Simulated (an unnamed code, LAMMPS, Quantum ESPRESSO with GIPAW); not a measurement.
# 29Si and 11B NMR of a model of borosilicate glass

Wanted: shifts and quadrupolar couplings for each kind of site, and the spectra that follow. The system is a borosilicate glass of 28 atoms, Si3B4Na6O15. Measured values for like units in real glasses exist for 11B in B[3] and 11B in B[4]; they stand at the end.

Most raw output is cut from this account.

**1. Melt and quench**

A disordered network takes many picoseconds of dynamics to form, which is cheap only with a classical potential.

3 SiO2, 2 B2O3 and 3 Na2O are placed at random in a cube, melted at 3000 K and cooled at 100 K/ps under a pair potential with partial charges, then annealed from 600 K and put through a short minimisation. The parameters are a working set for making starting structures, not a validated force field for this composition.

glass.data

```
glass

28 atoms
4 atom types

0 7.0540 xlo xhi
0 7.0540 ylo yhi
0 7.0540 zlo zhi

Masses

1 28.085 # Si
2 10.810 # B
3 22.990 # Na
4 15.999 # O

Atoms # charge

1 1 1.8900 5.8562 5.5146 5.0201
2 1 1.8900 4.8133 1.4625 5.8578
3 1 1.8900 5.8569 2.8211 3.5636
4 2 1.4175 6.2833 3.5848 0.4484
5 2 1.4175 3.2455 3.2698 4.5241
6 2 1.4175 2.5362 0.7427 4.0434
7 2 1.4175 4.3343 5.3534 1.5680
8 3 0.4725 6.7573 5.2358 2.7632
9 3 0.4725 1.5277 4.5142 6.2172
10 3 0.4725 0.8409 0.3108 4.9256
11 3 0.4725 1.0379 0.9059 0.2846
12 3 0.4725 3.3039 5.0385 4.4321
13 3 0.4725 5.7999 6.7585 2.0849
14 4 -0.9450 1.3651 3.2474 4.6303
15 4 -0.9450 2.2031 6.3213 2.0597
16 4 -0.9450 6.7255 6.5692 6.4845
17 4 -0.9450 4.9098 7.0349 0.5436
18 4 -0.9450 1.1550 0.7394 2.4880
19 4 -0.9450 3.9606 0.8366 2.1455
20 4 -0.9450 1.6872 2.7509 0.2374
21 4 -0.9450 4.6636 2.3702 0.9122
22 4 -0.9450 3.9658 5.3150 6.3223
23 4 -0.9450 1.2219 4.3475 1.6437
24 4 -0.9450 6.6915 1.7370 0.9655
25 4 -0.9450 6.7123 2.5433 6.0606
26 4 -0.9450 5.8269 0.8031 4.2030
27 4 -0.9450 3.0793 4.2832 2.5648
28 4 -0.9450 2.7845 0.5632 6.6890
```

in.glass

```
units metal
atom_style charge
boundary p p p
read_data glass.data
pair_style hybrid/overlay coul/dsf 0.25 8.0 buck 7.0 pedone 4.0
pair_coeff * * coul/dsf
pair_coeff 1 1 pedone 0.0 1.0 1.0 20.0 # short-range wall
pair_coeff 1 2 buck 337.7 0.29 0.0 # Si-B
pair_coeff 1 2 pedone 0.0 1.0 1.0 20.0 # short-range wall
pair_coeff 1 3 pedone 0.0 1.0 1.0 20.0 # short-range wall
pair_coeff 1 4 buck 50306.1 0.161 46.2978 # Si-O
pair_coeff 1 4 pedone 0.0 1.0 1.0 0.3 # short-range wall
pair_coeff 2 2 buck 484.4 0.35 0.0 # B-B
pair_coeff 2 2 pedone 0.0 1.0 1.0 20.0 # short-range wall
pair_coeff 2 3 pedone 0.0 1.0 1.0 20.0 # short-range wall
pair_coeff 2 4 buck 206941.81 0.124 35.0018 # B-O
pair_coeff 2 4 pedone 0.0 1.0 1.0 0.3 # short-range wall
pair_coeff 3 3 pedone 0.0 1.0 1.0 20.0 # short-range wall
pair_coeff 3 4 buck 120303.8 0.17 0.0 # Na-O
pair_coeff 3 4 pedone 0.0 1.0 1.0 0.3 # short-range wall
pair_coeff 4 4 buck 9022.79 0.265 85.0921 # O-O
pair_coeff 4 4 pedone 0.0 1.0 1.0 30.0 # short-range wall
neigh_modify every 1 delay 0 check yes one 4000
minimize 1e-6 1e-6 300 3000
reset_timestep 0
timestep 0.001
velocity all create 3000 115 mom yes rot yes
thermo_style custom step temp pe press vol density
thermo 5000
fix 1 all nvt temp 3000 3000 0.1
run 20000
unfix 1
timestep 0.002
thermo 1125
dump 1 all custom 2700 quench.dump id type xs ys zs
dump_modify 1 sort id
fix 2 all nvt temp 3000 300 0.1
run 13500
unfix 2
undump 1
thermo 2500
fix 3 all nvt temp 600 300 0.1
run 15000
unfix 3

minimize 1e-10 1e-8 2000 20000
write_dump all custom final.dump id type xs ys zs modify sort id
```

The run is started by

```sh
lmp -in in.glass -log none -nocite
```

**2. Relaxing the model**

Shieldings move by ppm for hundredths of an ångström, so the atoms must first be relaxed by DFT. The cell keeps its cubic shape and may change its volume.

This step: DFT, PBE, plane-wave PAW, default files, scalar-relativistic, relaxation (unnamed code).

input.yaml

```yaml
crystal:
  lattice:
    - [7.054, 0.0, 0.0]
    - [0.0, 7.054, 0.0]
    - [0.0, 0.0, 7.054]
  atoms:
    - { symbol: Si, position: [0.063907, 0.194848, 0.642197] }
    - { symbol: Si, position: [0.736741, 0.762434, 0.677963] }
    - { symbol: Si, position: [0.418012, 0.559676, 0.178254] }
    - { symbol: B, position: [0.366268, 0.905838, 0.648472] }
    - { symbol: B, position: [0.701762, 0.825497, 0.088537] }
    - { symbol: B, position: [0.253073, 0.558407, 0.569108] }
    - { symbol: B, position: [0.963557, 0.936446, 0.376556] }
    - { symbol: Na, position: [0.118086, 0.183615, 0.117086] }
[... 16 atom lines left out ...]
    - { symbol: O, position: [0.518061, 0.767313, 0.133013] }
    - { symbol: O, position: [0.929758, 0.154584, 0.821946] }
    - { symbol: O, position: [0.150321, 0.893538, 0.306743] }
    - { symbol: O, position: [0.958838, 0.136996, 0.442739] }
  symmetry: { detect: false }
kpoints:
  mp_grid: { grid: [1, 1, 1] }
scf:
  occupations: { method: fermi_dirac, width: 0.05 }
hamiltonian:
  xc: pbe
output:
  forces: true
  stress: true
relax:
  f_tol: 0.04
  max_steps: 100
  escape_saddle: false
  cell: { stress_tol: 0.6, fix: [shape] }
```

The run is started by

```sh
dft run input.yaml --threads 4 --pin off --max-ram 8192MiB --backend cpu --events-out ev --progress --plain --runs-dir out
```

The job ended after 22 s (4 threads of Arm Neoverse V2, shared host; peak memory 0.44 GiB; 74 s of CPU time).

Step by step:

```
step  energy less that of the first step (eV)  largest force component (eV/Å)  pressure (GPa)  volume (Å³)
   1                                   0.0000                          2.9532           -1.93       351.00
   2                                  -1.2416                          1.9698           -0.16       340.78
   3                                  -1.6940                          0.9697            0.73       337.84
   4                                  -1.8319                          1.0641            0.35       342.78
   5                                  -1.9429                          0.4444           -0.20       344.06
   6                                  -1.9987                          0.3004           -0.37       345.22
   7                                  -2.0550                          0.4174           -0.61       346.76
   8                                  -2.1079                          0.4679           -0.15       347.09
   9                                  -2.1706                          0.2352           -0.44       350.84
  10                                  -2.2055                          0.2949            0.53       347.68
  11                                  -2.1153                          1.3020           -0.67       349.32
  12                                  -2.2206                          0.1920           -0.30       348.39
  13                                  -2.1970                          0.4670            0.02       349.30
  14                                  -2.2300                          0.0735            0.05       348.34
  15                                  -2.2318                          0.0902           -0.01       348.75
  16                                  -2.2321                          0.0817           -0.08       349.23
  17                                  -2.2316                          0.1088           -0.07       349.91
  18                                  -2.2321                          0.0602           -0.01       350.01
  19                                  -2.2286                          0.1022           -0.13       350.82
  20                                  -2.2319                          0.0300            0.01       350.28
 21*                                  -2.2319                          0.0300            0.00       350.28
```

Relaxation steps marked * repeat the geometry before them on a plane-wave basis chosen anew for their cell, so energy and pressure can jump there. Relaxation steps 11, 13, 19 were tried and not accepted.

```
     cell as run  before  after  change
           a (Å)   7.054  7.049  -0.1 %
           b (Å)   7.054  7.049  -0.1 %
           c (Å)   7.054  7.049  -0.1 %
volume (Å³/atom)   12.54  12.51  -0.2 %
```

The atoms that moved most (Å, as changes of fractional coordinates times the final cell):

```
atom      dx      dy      dz  length
Na10   0.650   0.272  -0.527   0.879
 O14  -0.621   0.094   0.157   0.648
Na11   0.521  -0.026   0.345   0.625
 O27  -0.509  -0.055  -0.251   0.570
 O16   0.106   0.014  -0.525   0.536
Na13   0.454  -0.173   0.224   0.534
 O26   0.423   0.230   0.014   0.481
 O23   0.367   0.307   0.030   0.479
```

Final coordinates:

```
Si B Na O
1.0
     7.04918    0.00000    0.00000
     0.00000    7.04918    0.00000
     0.00000    0.00000    7.04918
Si B Na O
3 4 6 15
Cartesian
  0.5097 1.3876 4.3321
  5.1068 5.3161 4.9742
  3.0703 3.7092 1.2035
  2.4945 6.3371 4.4961
  4.8272 5.7967 0.6220
  1.8797 4.0413 3.7984
  6.4863 6.5568 2.5980
  0.6053 1.3245 0.9585
  5.9190 3.6054 2.7477
  7.0196 3.5510 6.1294
  4.6751 1.7997 6.1370
  4.0953 1.1067 2.8422
  1.2865 5.6656 7.0579
  5.1536 6.4715 1.7517
  6.1859 5.7670 3.8446
  1.9410 0.5121 4.1987
  1.7959 5.1445 4.6674
  5.6656 5.7030 6.5436
  1.6752 3.3321 0.5173
  3.8359 6.4129 4.7728
  4.9307 3.7365 4.9215
  0.9938 2.9948 4.0206
  2.8208 4.0511 2.8349
  4.3144 2.6818 1.1894
  3.5634 5.1966 0.5376
  6.9766 1.3195 5.8081
  0.5510 6.2435 1.9112
  6.5200 1.0639 3.0973
```

**3. Electric field gradients**

Quadrupolar couplings follow from the ground-state density, with its shape near the nuclei restored by PAW, so they come from a single point.

This step: DFT, PBE, plane waves, default PAW files, scalar-relativistic, field gradients, on the relaxed atoms.

input.yaml

```yaml
crystal:
  lattice:
    - [7.04918388, 0.0, 0.0]
    - [0.0, 7.04918388, 0.0]
    - [0.0, 0.0, 7.04918388]
  atoms:
    - { symbol: Si, position: [0.07230755, 0.19685034, 0.61456034] }
    - { symbol: Si, position: [0.7244496, 0.75414271, 0.70564274] }
[... 20 atom lines left out ...]
    - { symbol: O, position: [0.40015451, 0.57468754, 0.40215394] }
    - { symbol: O, position: [0.61204634, 0.38043593, 0.16873336] }
    - { symbol: O, position: [0.50550912, 0.73719183, 0.07626058] }
    - { symbol: O, position: [0.98969846, 0.18719036, 0.82393411] }
    - { symbol: O, position: [0.07816398, 0.88570745, 0.27111776] }
    - { symbol: O, position: [0.92492455, 0.15091893, 0.43939047] }
  symmetry: { detect: false }
kpoints:
  mp_grid: { grid: [2, 2, 2] }
scf:
  occupations: { method: fixed }
hamiltonian:
  xc: pbe
  pseudopotentials: { kind: paw, frozen_core: stored }
output:
  forces: true
  stress: true
  efg: { quadrupole_moments_barn: { B: 0.04059, Na: 0.104, O: -0.02558 } }
```

The run is started by

```sh
dft run input.yaml --threads 2 --pin off --max-ram 5120MiB --backend cpu --events-out ev --progress --plain --runs-dir out
```

Wall time 12 s (2 threads of Intel Xeon at 2.30GHz, shared host); peak memory 0.83 GiB; 17 s of CPU time.

The largest coupling is 6.9 MHz, on O22 (bridging B-O-Si).

**4. Ground state in pw.x**

The magnetic response is built on the occupied wave functions of its own program, converged tightly since errors pass straight into the currents. One k-point at (¼, ¼, ¼) stands for the zone, which converges faster than Γ at the same cost.

A patched development version of Quantum ESPRESSO. The PAW files were made with ld1.x from the pslibrary 1.0.0 recipes, with GIPAW reconstruction switched on.

scf.in

```
&control
  calculation = 'scf'
  prefix = 'x'
  outdir = './tmp/'
  pseudo_dir = './'
/
&system
  ibrav = 0
  nat = 28
  ntyp = 4
  ecutwfc = 70
  ecutrho = 420
  nbnd = 84
  nosym = .true.
/
&electrons
  conv_thr = 1.0d-09
  mixing_beta = 0.7
  electron_maxstep = 100
/
ATOMIC_SPECIES
  Si 28.085 Si.pbe-n-kjpaw_psl.1.0.0-gipaw.UPF
  B 10.810 B.pbe-n-kjpaw_psl.1.0.0-gipaw.UPF
  Na 22.990 Na.pbe-spn-kjpaw_psl.1.0.0-gipaw.UPF
  O 15.999 O.pbe-n-kjpaw_psl.1.0.0-gipaw.UPF
CELL_PARAMETERS angstrom
  7.04918388 -0.00000000 -0.00000000
  -0.00000000 7.04918388 0.00000000
  -0.00000000 0.00000000 7.04918388
ATOMIC_POSITIONS crystal
  Si 0.07230755 0.19685034 0.61456034
  Si 0.72444960 0.75414271 0.70564274
  Si 0.43556083 0.52618280 0.17073144
  B 0.35386647 0.89897643 0.63782115
  B 0.68479192 0.82232260 0.08823348
  B 0.26664881 0.57330206 0.53884241
  B 0.92015219 0.93014932 0.36855051
  Na 0.08586973 0.18789128 0.13597078
[... 16 atom lines left out ...]
  O 0.50550912 0.73719183 0.07626058
  O 0.98969846 0.18719036 0.82393411
  O 0.07816398 0.88570745 0.27111776
  O 0.92492455 0.15091893 0.43939047
K_POINTS crystal
  1
  0.25 0.25 0.25 1
```

The run is started by

```sh
mpirun -np 4 pw.x -in scf.in > scf.out
```

**5. GIPAW: job nmr**

Linear response to a magnetic field of long wavelength gives the induced current, and from it the shielding tensor of every atom at once.

nmr.in

```
&inputgipaw
  job = 'nmr'
  prefix = 'x'
  tmp_dir = './tmp/'
  restart_mode = 'from_scratch'
  verbosity = 'low'
  q_gipaw = 0.01
  spline_ps = .true.
  conv_threshold = 1.0d-12
  use_nmr_macroscopic_shape = .true.
  pawproj(1) = .true.
  pawproj(2) = .true.
  pawproj(3) = .true.
  pawproj(4) = .true.
/
```

The run is started by

```sh
mpirun -np 4 gipaw.x -in nmr.in > nmr.out
```

This build of gipaw.x prints that it isn't audited and that its numbers are no references by themselves.

The f-sum rule, a check on cutoff and mesh, is missed by at most 0.030 electrons on its diagonal, or 0.001 an atom. Its off-diagonal terms don't vanish on a single k-point.

(Continued in part 2 of 2.)

[Logs are printed without paths, hosts, clocks, repeated set-up lines and the standing remarks that a program may print on its own settings, such as how far it seeks lower states.]

[Hosts, paths, dates, database ids (printed as entryN), source tags and the programs' standing remarks are cut or masked in the printed files.]

[Where a shifted k mesh is named, it is that of the shielding runs; field gradients and relaxations by the unnamed code can have run on the unshifted mesh.]

[This study's Quantum ESPRESSO runs used a patched development version (8.0dev).]
